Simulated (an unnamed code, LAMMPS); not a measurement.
# Settings and their price: liquid carbon at 5000 K (142 atoms)

Density of this cell: 2.00 g/cm³. The cell holds 142 atoms: 142 C. Cell: a = 11.239 Å, b = 11.239 Å, c = 11.239 Å, α = 90.0°, β = 90.0°, γ = 90.0°. 142 atoms (142 C) placed at random at 2 g/cm³, melted at 6000 K for 10 ps at fixed volume with the Erhart-Albe potential (Erhart and Albe, Phys. Rev. B 71, 035211 (2005)). Snapshot at the end of a hold of 5 ps at 5000 K and fixed volume.

Geometry: as built.

Reference run: Kohn-Sham DFT, PBE, PAW (set soft_2), plane waves (unnamed code), cutoff 420 eV, Γ point, gaussian smearing of 0.025 eV.

| Property | Result |
| --- | --- |
| r.m.s. force component | 2.47 eV/Å |
| pressure | -23.16 GPa |
| spacing of highest filled and lowest empty level | 0.0187 eV |
| SCF cycles | 14 |
| time | 35 s on 4 threads of Arm Neoverse V1, shared host |

Variants, in no order:
A. functional BLYP
B. dispersion D3(BJ)+ATM
C. basis.ecutwfc = "450 eV" and scf.initial_density.chi_scale = 0.3

Q: Order the variants from the smallest to the largest r.m.s. change of the forces.

C, B, A.

```csv
variant,"Δ force, r.m.s. (meV/Å)",share of r.m.s. force (%)
C. basis.ecutwfc = "450 eV" and scf.initial_density.chi_scale = 0.3,1.18,0.0478
B. dispersion D3(BJ)+ATM,40.9,1.66
A. functional BLYP,110,4.46
```

[Logs are printed without paths, hosts, clocks, repeated set-up lines and the standing remarks that a program may print on its own settings, such as how far it seeks lower states.]

[Hosts, paths, dates, database ids (printed as entryN), source tags and the programs' standing remarks are cut or masked in the printed files.]
